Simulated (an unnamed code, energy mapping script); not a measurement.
# EuAl4: energy mapping under LDA+U (1.2 eV)

Wanted: the magnetic order of EuAl4, its couplings and an estimate of its ordering temperature, by LDA+U (1.2 eV).

Method: LDA with U = 1.2 eV on Eu f, ortho-atomic projectors; plane waves, U on orthogonalised atomic orbitals unless named otherwise, collinear spin, no spin–orbit coupling, in the unnamed code.

**1. Starting point**

It takes space group I4/mmm (No. 139, tetragonal). The conventional cell has a = 4.336 Å, b = 4.336 Å, c = 11.192 Å, α = 90.00°, β = 90.00°, γ = 90.00°. Eu has 16 Al at 3.32 to 3.54 Å nearest. Nearest to Al lie 8 Al at 2.65 to 3.07 Å and 4 Eu at 3.54 Å. Nearest to Al lie 5 Al at 2.56 to 2.65 Å and 4 Eu at 3.32 Å. Farther neighbours are not listed.

The cell comes from a database of computed structures, and need not be the one that the compound takes in experiment.

The U corrects the self-interaction that lets semilocal functionals spread d and f electrons too far. Its value here is typed, not computed.

**2. A first run with parallel moments**

One run in the crystal's own cell, under LDA with U = 4.8 eV on Eu f, ortho-atomic projectors, shows which elements keep a moment. Transition or f elements with 0.3 μB or more enter the spin model; moments induced on other atoms do not.

File input.yaml:

```yaml
crystal:
  lattice:
    - [-2.16793605, 2.16793605, 5.59596076]
    - [2.16793605, -2.16793605, 5.59596076]
    - [2.16793605, 2.16793605, -5.59596076]
  atoms:
    - { symbol: Eu, position: [0.0, 0.0, 0.0], spin: 7.0 }
    - { symbol: Al, position: [0.75, 0.25, 0.5] }
    - { symbol: Al, position: [0.25, 0.75, 0.5] }
    - { symbol: Al, position: [0.61421814, 0.61421814, 0.0] }
    - { symbol: Al, position: [0.38578186, 0.38578186, 0.0] }
magnetization:
  spin_polarized: true
kpoints:
  mp_grid: { grid: [10, 10, 10] }
hamiltonian:
  xc: lda
  hubbard:
    sites: [{ species: Eu, l: f, u_eff: 4.8 }]
    projectors: ortho-atomic
scf:
  occupations: { method: fermi_dirac, width: 0.1 }
output:
  eigenvalues: true
```

Run with:

```console
$ dft run input.yaml --threads 4 --pin off --max-ram 8192MiB --backend cpu --events-out ev --progress --plain --runs-dir out
```

Numbers of over 12 decimals in the logs are rounded to 6 here.

Log:

```text
basis.fft_grid_basis auto: the FFT boxes are laid along the combinations [[1, 0, 1], [0, 1, 1], [0, 0, 1]] of the cell's own vectors, 4.336, 4.336 and 6.381 Å long. The dense box has 30×30×45 points. Along the cell's own vectors, as sized, it would have 45×45×45, 2.25 times as many. Of the 16 symmetry operations that the crystal satisfies within crystal.symmetry.tolerance (time reversal apart; of a slab, those that k [...]
Engine: dft, aarch64-unknown-linux-gnu
Pseudopotentials: kind: paw
Pseudopotential: Eu, paw, valence charge 17, recommended cutoff 420 eV (normal), Eu.paw
Pseudopotential: Al, paw, valence charge 3, recommended cutoff 420 eV (normal), Al.paw
Functional definition: SPW92
  exchange = slater_x
  correlation = pw_c
Crystal: 5 atoms, lattice volume = 105.203 Å³
Basis set: ecut = 420 eV, 2059 PW (Γ), FFT grids on a1+a3, a2+a3, a3
Bands: 28, of which v1, the nominal top of the filled ones, is band 15 counted from 1 (14 counted from 0)
Symmetry: 16 space group operations
Space group: I4/mmm (ITA 139), of the structure as read, at distance tolerance 4.7e-5 Å
Magnetic group: BNS 139.531 (UNI 1191), of the structure as read, at distance tolerance 4.7e-5 Å
k-points: 102 of 1000
Non-local potential: Eu, projectors of the file, l = 0: 3, l = 1: 2, l = 2: 2, l = 3: 3
Non-local potential: Al, projectors of the file, l = 0: 2, l = 1: 2, l = 2: 1
PAW form: soft (Blöchl's): semilocal exchange-correlation on the pseudo side does not see the compensation charge
PAW frozen core: Eu, regenerated for the run's functional, and the local potential with it (the file was generated under x = pbe(κ = 0.804, μ = 0.219515), c = pbe(β = 0.066725))
PAW frozen core: Al, regenerated for the run's functional, and the local potential with it (the file was generated under x = pbe(κ = 0.804, μ = 0.219515), c = pbe(β = 0.066725))
PAW one-centre angular grid: Eu, 590 points (default); XC on 64 Gauss nodes
PAW one-centre angular grid: Al, 110 points (default); XC on 64 Gauss nodes
Initial density: superposition of atomic densities (chi_scale 0.1, normalization cell)
Initial wavefunctions: pseudopotential atomic-orbital guess
Functional: x = slater, c = lda
SCF iter   1: F=—  HF=-10617.147460 eV  |F-HF|=—  |Δ(HF+E_count)|=         —  Δρ=3.31e-2 (↑3.31e-2 ↓2.37e-2)  dr2=1.26e0  dr2_m=4.37e-1  M=6.946 μB ∫|m|=7.040 μB  β_m=0.30  ethr=3.10e-3  ⟨swp⟩=7.1  Hψ=32618  notcnv=0  defer=68
preconditioner: auto → Kerker (q_TF=auto, 2.201 Å⁻¹)  [metal: Δε(μ)=0.010 eV  Ē_g=7.806 eV  σ=0.100 eV  W_gap=0.03  n_scr=14 (ndim 8)  ℏωp=16.6 eV  f_vac=0.000  D(μ)=1.94/eV (n_scr^D=10)]
spin=Collinear: Kerker preconditioning applied to the charge; magnetization (m = ρ↑ − ρ↓) channel mixes plain (no charge-response kernel on spin).
[...]
SCF iter   2: F=—  HF=-10618.272238 eV  |F-HF|=—  |Δ(HF+E_count)|=   1.36e-4  Δρ=5.45e-4 (↑5.45e-4 ↓1.02e-4)  dr2=5.57e-4  dr2_m=5.51e-5  M=7.046 μB ∫|m|=7.201 μB  β_m=0.30  ethr=2.60e-9  ⟨swp⟩=4.0  Hψ=14922  notcnv=0
SCF iter   3: F=—  HF=-10618.272111 eV  |F-HF|=—  |Δ(HF+E_count)|=   1.28e-4  Δρ=6.18e-5 (↑5.81e-5 ↓6.18e-5)  dr2=6.06e-5  dr2_m=5.64e-8  M=7.044 μB ∫|m|=7.199 μB  β_m=0.31  ethr=2.60e-9  ⟨swp⟩=3.2  Hψ=13395  notcnv=0
SCF iter   4: F=—  HF=-10618.272102 eV  |F-HF|=—  |Δ(HF+E_count)|=   8.35e-6  Δρ=4.43e-5 (↑4.05e-5 ↓4.43e-5)  dr2=2.53e-5  dr2_m=5.08e-7  M=7.044 μB ∫|m|=7.199 μB  β_m=0.65  ethr=2.60e-9  ⟨swp⟩=2.0  Hψ=8905  notcnv=0
SCF iter   5: F=—  HF=-10618.272096 eV  |F-HF|=—  |Δ(HF+E_count)|=   6.66e-6  Δρ=2.31e-5 (↑2.31e-5 ↓7.57e-6)  dr2=5.44e-7  dr2_m=1.24e-7  M=7.043 μB ∫|m|=7.199 μB  β_m=0.82  ethr=2.60e-9  ⟨swp⟩=2.5  Hψ=9096  notcnv=0
SCF iter   6: F=-10618.272096 eV  HF=-10618.272096 eV  |F-HF|=3.31e-10  |Δ(HF+E_count)|=   1.83e-8  Δρ=2.50e-6 (↑2.50e-6 ↓1.15e-6)  dr2=8.88e-9  dr2_m=1.99e-9  M=7.044 μB ∫|m|=7.199 μB  ethr=3.45e-10  ⟨swp⟩=3.3  Hψ=21724  notcnv=0
SCF 1 converged in 6 iterations: F = -10618.272096 eV  dr2 = 8.88e-9
[...]
SCF converged after 14 iterations (8 of them in the search for the orbital order of the open f shells)
Magnetization: 7.0435 μB (18.0218 up, 10.9782 down)
Absolute magnetization: 7.1993 μB (∫|ρ↑−ρ↓|, with the PAW one-centre terms)
Spin contamination: 0.0766 ħ² per cell (⟨S²⟩ above its minimum at these occupations)
Per-site moments (μB) at R_I (Å): [(6.910345, 1.370220), (-0.014349, 1.092098), (-0.014349, 1.092098), (-0.00772406, 1.054614), (-0.00772406, 1.054614)]
Free energy (F): -10618.272096 eV
Harris-Foulkes:  -10618.272096 eV  (|F-HF|=3.31e-10)
Internal energy: -10618.218591 eV  (E = F + TS)
E sigma→0 (E₀):  -10618.245343 eV
Entropy (-TS):   -0.053505 eV (-10.701 meV/atom)
Fermi energy:    8.267193 eV
--- Per-component energies (eV) ---
  E_band       = -15.457284
  E_kinetic    = 440.914152
  E_local      = -2490.910381  (includes V_loc(G=0)·N_el)
  E_nonlocal   = 529.147369
  E_hartree    = 1042.644582
  E_xc         = -331.191110
  E_vxc        = -317.269403  (∫ρ·V_xc dr)
  E_hubbard    = 0.222666  (on-site DFT+U / exact-exchange correction)
  E_vhub       = -16.173001  (the Hubbard potential's part of the band-sum identity)
  E_paw        = -7964.794011  (= ΣΔE_a)
  E_vpaw       = -246.450885  (= ΣTr[D̂ρ^β])
  E_aug_tail   = -0.000016  (compensation charges beyond the density's cutoff)
  E_ewald      = -1845.609596
  E_core_change = 1.357755  (= ΣΔE_core)
  E_smearing   = -0.053505  (= −TS)
  E_closure    = 0.000000  (closes the sum)
  Σ components = -10618.272096   (vs F -10618.272096, Δ=0.00e0)
--- Band table (eV; the first three rows and the last of 204) ---
  k-point 0 ↑: bands = [... 11 lower, 6.4970, 6.5992, 6.5992, 6.6135, 6.6308, 7.4724, 7.5326, 8.8397, ... 9 higher]
  k-point 1 ↑: bands = [... 11 lower, 6.5301, 6.5926, 6.6014, 6.6134, 6.6404, 7.1484, 8.0257, 8.3749, ... 9 higher]
  k-point 2 ↑: bands = [... 11 lower, 6.5687, 6.5920, 6.6064, 6.6078, 6.6432, 6.6749, 6.9788, 9.8644, ... 9 higher]
  k-point 101 ↓: bands = [... 11 lower, 9.2451, 9.2451, 9.9338, 10.4091, 11.0721, 11.7279, 11.7279, 11.9140, ... 9 higher]
Occupation matrices written to <dir>
```

Wall time 29 s (4 threads of Arm Neoverse V1, shared host); peak memory 0.78 GiB; 99 s of CPU time.

Spin moment in the sphere by atom:

```tsv
atom	spin moment in the sphere (μB)
Eu1	6.91
Al2	-0.01
Al3	-0.01
Al4	-0.01
Al5	-0.01
```

The run ends ferromagnetic; Eu carries the moments.

**3. One set of occupation matrices for all orders**

A corrected shell can settle in several orbital fillings. One parallel run, with an occupation width a fifth wider than the orders use, therefore is to supply the occupation matrices. All orders start from them.

input.yaml, the sections that differ from step 2:

```yaml
kpoints:
  mp_grid: { grid: [9, 9, 9] }
hamiltonian:
  xc: lda
  hubbard:
    sites: [{ species: Eu, l: f, u_eff: 1.2 }]
    projectors: ortho-atomic
scf:
  occupations: { method: fermi_dirac, width: 0.12 }
# crystal, magnetization, output: as in step 2
```

Log:

```text
[...]
Crystal: 5 atoms, lattice volume = 105.203 Å³
Basis set: ecut = 420 eV, 2059 PW (Γ), FFT grids on a1+a3, a2+a3, a3
Bands: 23, of which v1, the nominal top of the filled ones, is band 15 counted from 1 (14 counted from 0)
Symmetry: 16 space group operations
[...]
k-points: 75 of 729
[...]
Starting moments: Σ|m| = 7 μB on 1 of 5 sites
[...]
SCF iter   1: F=—  HF=-10616.943244 eV  |F-HF|=—  |Δ(HF+E_count)|=         —  Δρ=1.97e-1 (↑1.97e-1 ↓1.50e-1)  dr2=2.60e0  dr2_m=2.89e1  M=7.293 μB ∫|m|=7.475 μB  β_m=1.00  ethr=3.10e-3  ⟨swp⟩=6.4  Hψ=18497  notcnv=0
[...]
SCF iter  13: F=—  HF=-10618.523979 eV  |F-HF|=—  |Δ(HF+E_count)|=   6.76e-3  Δρ=2.42e-4 (↑2.42e-4 ↓7.87e-5)  dr2=8.36e-5  dr2_m=9.60e-6  M=6.969 μB ∫|m|=7.119 μB  β_m=0.30  ethr=2.15e-7  ⟨swp⟩=2.2  Hψ=5223  notcnv=0  defer=151
[...]
spin-set hold released at iteration 13 (site moments contracting): the magnetisation degrees of freedom join the quasi-Newton model from the next iteration; the mixer history was flushed
SCF iter  14: F=—  HF=-10618.527864 eV  |F-HF|=—  |Δ(HF+E_count)|=   3.88e-3  Δρ=1.33e-4 (↑1.33e-4 ↓1.09e-4)  dr2=8.77e-7  dr2_m=1.38e-5  M=6.968 μB ∫|m|=7.117 μB  β_m=0.59  ethr=2.15e-7  ⟨swp⟩=2.0  Hψ=5208  notcnv=0  defer=152
[...]
SCF iter  19: F=-10618.531802 eV  HF=-10618.531802 eV  |F-HF|=2.44e-9  |Δ(HF+E_count)|=   5.61e-8  Δρ=1.87e-6 (↑1.87e-6 ↓3.09e-7)  dr2=3.60e-9  dr2_m=9.01e-10  M=6.968 μB ∫|m|=7.117 μB  ethr=3.45e-10  ⟨swp⟩=6.0  Hψ=13631  notcnv=0
SCF 1 converged in 19 iterations: F = -10618.531802 eV  dr2 = 3.60e-9
[...]
SCF converged after 19 iterations
Magnetization: 6.9682 μB (17.9841 up, 11.0159 down)
Absolute magnetization: 7.1177 μB (∫|ρ↑−ρ↓|, with the PAW one-centre terms)
[...]
Per-site moments (μB) at R_I (Å): [(6.806207, 1.370220), (-0.013350, 1.092098), (-0.013350, 1.092098), (-0.005936, 1.054614), (-0.005936, 1.054614)]
Free energy (F): -10618.531802 eV
[...]
Internal energy: -10618.430963 eV  (E = F + TS)
E sigma→0 (E₀):  -10618.481382 eV
Entropy (-TS):   -0.100839 eV (-20.168 meV/atom)
Fermi energy:    8.293560 eV
[...]
--- Band table (eV; the first three rows and the last of 150) ---
  k-point 0 ↑: bands = [... 11 lower, 7.4158, 7.4832, 7.5750, 7.5750, 7.5803, 7.5961, 7.9168, 8.8495, ... 4 higher]
  k-point 1 ↑: bands = [... 11 lower, 7.4436, 7.5120, 7.5750, 7.5794, 7.5803, 7.5993, 8.0780, 8.6222, ... 4 higher]
  k-point 2 ↑: bands = [... 11 lower, 7.5365, 7.5584, 7.5658, 7.5667, 7.5708, 7.6042, 7.6557, 9.5021, ... 4 higher]
  k-point 74 ↓: bands = [... 11 lower, 8.6164, 9.2905, 10.0051, 10.4470, 10.7904, 10.9990, 11.5853, 11.7070, ... 4 higher]
Occupation matrices written to <dir>
```

Wall time 13 s (4 threads); peak memory 0.67 GiB.

Numbers from this step:

- final state: ferromagnetic
- electrons in the corrected shells: 6.827 e
- largest moment: 6.806 μB

**4. Order 1: parallel, cell A of 10 atoms**

The parallel order is the zero of energy for this cell and mesh.

File input.yaml:

```yaml
crystal:
  lattice:
    - [4.3358721, 0.0, 0.0]
    - [-2.16793605, 2.16793605, 5.59596076]
    - [0.0, -8.6717442, 0.0]
  atoms:
    - { symbol: Eu, position: [0.0, 0.0, 0.5], spin: 7.0 }
    - { symbol: Eu, position: [0.0, 0.0, 0.0], spin: 7.0 }
    - { symbol: Al, position: [0.25, 0.5, 0.375] }
    - { symbol: Al, position: [0.25, 0.5, 0.875] }
    - { symbol: Al, position: [0.75, 0.5, 0.625] }
    - { symbol: Al, position: [0.75, 0.5, 0.125] }
    - { symbol: Al, position: [0.61421814, 0.22843628, 0.80710907] }
    - { symbol: Al, position: [0.61421814, 0.22843628, 0.30710907] }
    - { symbol: Al, position: [0.38578186, 0.77156372, 0.69289093] }
    - { symbol: Al, position: [0.38578186, 0.77156372, 0.19289093] }
magnetization:
  spin_polarized: true
kpoints:
  mp_grid: { grid: [7, 7, 4] }
hamiltonian:
  xc: lda
  hubbard:
    sites:
      - { species: Eu, l: f, u_eff: 1.2 }
      - { site: 0, l: f, u_eff: 1.2, starting_ns: [{ spin: up, occupation_matrix: eu1_major }, { spin: down, occupation_matrix: eu1_minor }] }
      - { site: 1, l: f, u_eff: 1.2, starting_ns: [{ spin: up, occupation_matrix: eu1_major }, { spin: down, occupation_matrix: eu1_minor }] }
    projectors: ortho-atomic
    occupation_matrices:
      eu1_major:
        matrix:
          - [0.983, 0.0, 0.0, 0.0, 0.0, 0.0, 0.0]
          - [0.0, 0.975, 0.0, 0.0, 0.0, 0.0, 0.0]
          - [0.0, 0.0, 0.975, 0.0, 0.0, 0.0, 0.0]
          - [0.0, 0.0, 0.0, 0.975, 0.0, 0.0, 0.0]
          - [0.0, 0.0, 0.0, 0.0, 0.954, 0.0, 0.0]
          - [0.0, 0.0, 0.0, 0.0, 0.0, 0.974, 0.0]
          - [0.0, 0.0, 0.0, 0.0, 0.0, 0.0, 0.974]
      eu1_minor:
        matrix:
          - [0.002, 0.0, 0.0, 0.0, 0.0, 0.0, 0.0]
          - [0.0, 0.002, 0.0, 0.0, 0.0, 0.001, 0.0]
          - [0.0, 0.0, 0.002, 0.0, 0.0, 0.0, -0.001]
          - [0.0, 0.0, 0.0, 0.003, 0.0, 0.0, 0.0]
          - [0.0, 0.0, 0.0, 0.0, 0.003, 0.0, 0.0]
          - [0.0, 0.001, 0.0, 0.0, 0.0, 0.002, 0.0]
          - [0.0, 0.0, -0.001, 0.0, 0.0, 0.0, 0.002]
scf:
  occupations: { method: fermi_dirac, width: 0.1 }
output:
  eigenvalues: true
  write_density: true
  write_potential: true
  elf: true
  volumetric_format: npy
```

Log:

```text
[...]
Crystal: 10 atoms, lattice volume = 210.406 Å³
Basis set: ecut = 420 eV, 4115 PW (Γ)
Bands: 46, of which v1, the nominal top of the filled ones, is band 29 counted from 1 (28 counted from 0)
Symmetry: 8 space group operations
[...]
k-points: 60 of 196
[...]
Starting moments: Σ|m| = 14 μB on 2 of 10 sites
[...]
SCF iter   1: F=—  HF=-21233.883832 eV  |F-HF|=—  |Δ(HF+E_count)|=         —  Δρ=1.97e-1 (↑1.97e-1 ↓1.50e-1)  dr2=5.21e0  dr2_m=5.79e1  M=14.585 μB ∫|m|=14.946 μB  β_m=1.00  ethr=3.10e-3  ⟨swp⟩=7.6  Hψ=26793  notcnv=0
[...]
SCF iter  20: F=-21237.046783 eV  HF=-21237.046783 eV  |F-HF|=2.05e-9  |Δ(HF+E_count)|=   1.28e-7  Δρ=6.61e-7 (↑6.61e-7 ↓1.32e-7)  dr2=2.64e-9  dr2_m=1.90e-10  M=13.947 μB ∫|m|=14.250 μB  ethr=3.08e-11  ⟨swp⟩=1.2  Hψ=15366  notcnv=0
SCF 1 converged in 20 iterations: F = -21237.046783 eV  dr2 = 2.64e-9
[...]
SCF converged after 20 iterations
an eigenvalue changed by more than its tolerance at an iteration that met the thresholds in force, so the SCF went on 2 times, its first undamped step at iteration 18: the last check found none over its tolerance
Magnetization: 13.9469 μB (35.9735 up, 22.0265 down)
Absolute magnetization: 14.2524 μB (∫|ρ↑−ρ↓|, with the PAW one-centre terms)
[...]
Per-site moments (μB) at R_I (Å): [(6.810766, 1.370220), (6.810766, 1.370220), (-0.013391, 1.092098), (-0.013391, 1.092098), (-0.013391, 1.092098), (-0.013391, 1.092098), (-0.00603052, 1.054614), (-0.00603052, 1.054614), (-0.00603052, 1.054614), (-0.00603052, 1.054614)]
Free energy (F): -21237.046783 eV
[...]
Internal energy: -21236.919416 eV  (E = F + TS)
E sigma→0 (E₀):  -21236.983100 eV
Entropy (-TS):   -0.127367 eV (-12.737 meV/atom)
Fermi energy:    8.292007 eV
[...]
--- Specified on-site occupations, and those of the state reported ---
  electrons in the specified blocks: 13.6520 specified, 13.6646 found
  site 0 (l=f) ↑: largest change of an orbital's occupation 0.0024; electrons 6.8100 specified, 6.8164 found; spectral distance 0.0043
[...]
site 0 (l=f) ↓: largest change of an orbital's occupation 0.0004; electrons 0.0160 specified, 0.0159 found; spectral distance 0.0007
[...]
--- Band table (eV; the first three rows and the last of 120) ---
  k-point 0 ↑: bands = [... 25 lower, 7.5766, 7.5958, 7.6000, 7.6003, 7.6043, 7.6242, 7.6269, 7.6397, ... 13 higher]
  k-point 1 ↑: bands = [... 25 lower, 7.5640, 7.5851, 7.5971, 7.6019, 7.6021, 7.6097, 7.6277, 7.6373, ... 13 higher]
  k-point 2 ↑: bands = [... 25 lower, 7.5241, 7.5929, 7.5929, 7.6011, 7.6011, 7.6217, 7.6217, 7.6495, ... 13 higher]
  k-point 59 ↓: bands = [... 25 lower, 9.6422, 10.1283, 10.7247, 10.8942, 11.2222, 11.2874, 11.8907, 12.4333, ... 13 higher]
Occupation matrices written to <dir>
```

Elapsed: 59 s, on 4 threads; peak memory 1.3 GiB.

Spin moment in the sphere by atom:

```tsv
atom	spin moment in the sphere (μB)
Eu1	6.81
Eu2	6.81
Al3	-0.01
Al4	-0.01
Al5	-0.01
Al6	-0.01
Al7	-0.01
Al8	-0.01
Al9	-0.01
Al10	-0.01
```

The run ends ferromagnetic.

Spin density in the ac plane at fractional y = 0.500, with atoms of Al within 0.2 Å of it.

Ten even steps from '_' (-1.73 × 1e-3 e/Å³) to '@' (1.73 × 1e-3 e/Å³), each cell a mean:
```
..____________::--==++++==--
..____....____--++##%%%%**==
::..::::::....--**%%@@@@%%++
::__..::::..__--**%%@@@@##++
..____..______::==******++==
::............::::------::::
::--==++++==--..____________
--++##%%%%**==..____....____
--**%%@@@@%%++::..::::::....
--**%%@@@@##++::__..::::..__
::==******++==..____..______
::::------::::::............
..____________::--==++++==--
..____....____--++##%%%%**==
::..::::::....--**%%@@@@%%++
::__..::::..__--**%%@@@@##++
..____..______::==******++==
::............::::------::::
::--==++++==--..____________
--++##%%%%**==..____....____
--**%%@@@@%%++::..::::::....
--**%%@@@@##++::__..::::..__
::==******++==..____..______
::::------::::::............
```
Columns run along a (4.3 Å), rows up along c (8.7 Å). Atoms in or near the plane, at fractional coordinates: Al at (0.25, 0.38), Al at (0.25, 0.88), Al at (0.75, 0.62), Al at (0.75, 0.12).

ELF in the ac plane at fractional y = 0.500, with atoms of Al within 0.2 Å of it. It is the smooth field of the valence electrons, not physical close to the nuclei.

Ten even steps from '_' (0.06) to '@' (0.59), each cell a mean:
```
@@@@%%****@@@@@@%%%%%%%%%%%%
@@##..____--%%@@%%******##%%
@@==__::..__**@@%%**++++**%%
@@++__..__..##@@%%**++++**%%
@@@@++::--##@@@@%%########%%
@@@@@@@@@@@@@@@@@@@@@@@@@@@@
@@%%%%%%%%%%%%@@@@%%****@@@@
@@%%******##%%@@##..____--%%
@@%%**++++**%%@@==__::..__**
@@%%**++++**%%@@++__..__..##
@@%%########%%@@@@++::--##@@
@@@@@@@@@@@@@@@@@@@@@@@@@@@@
@@@@%%****@@@@@@%%%%%%%%%%%%
@@##..____--%%@@%%******##%%
@@==__::..__**@@%%**++++**%%
@@++__..__..##@@%%**++++**%%
@@@@++::--##@@@@%%########%%
@@@@@@@@@@@@@@@@@@@@@@@@@@@@
@@%%%%%%%%%%%%@@@@%%****@@@@
@@%%******##%%@@##..____--%%
@@%%**++++**%%@@==__::..__**
@@%%**++++**%%@@++__..__..##
@@%%########%%@@@@++::--##@@
@@@@@@@@@@@@@@@@@@@@@@@@@@@@
```
Columns run along a (4.3 Å), rows up along c (8.7 Å). Atoms in or near the plane, at fractional coordinates: Al at (0.25, 0.38), Al at (0.25, 0.88), Al at (0.75, 0.62), Al at (0.75, 0.12).

[end of part 1 of 3]

[Logs and program files are shortened in this print: banners, set-up blocks, solver, clock and traceback lines can be left out without a mark of their own.]

[Logs are printed without paths, hosts, clocks, repeated set-up lines and the standing remarks that a program may print on its own settings, such as how far it seeks lower states.]

[Hosts, paths, dates, database ids (printed as entryN), source tags and the programs' standing remarks are cut or masked in the printed files.]

[Where a cell is said to come from a database of computed structures, the database is the Materials Project.]
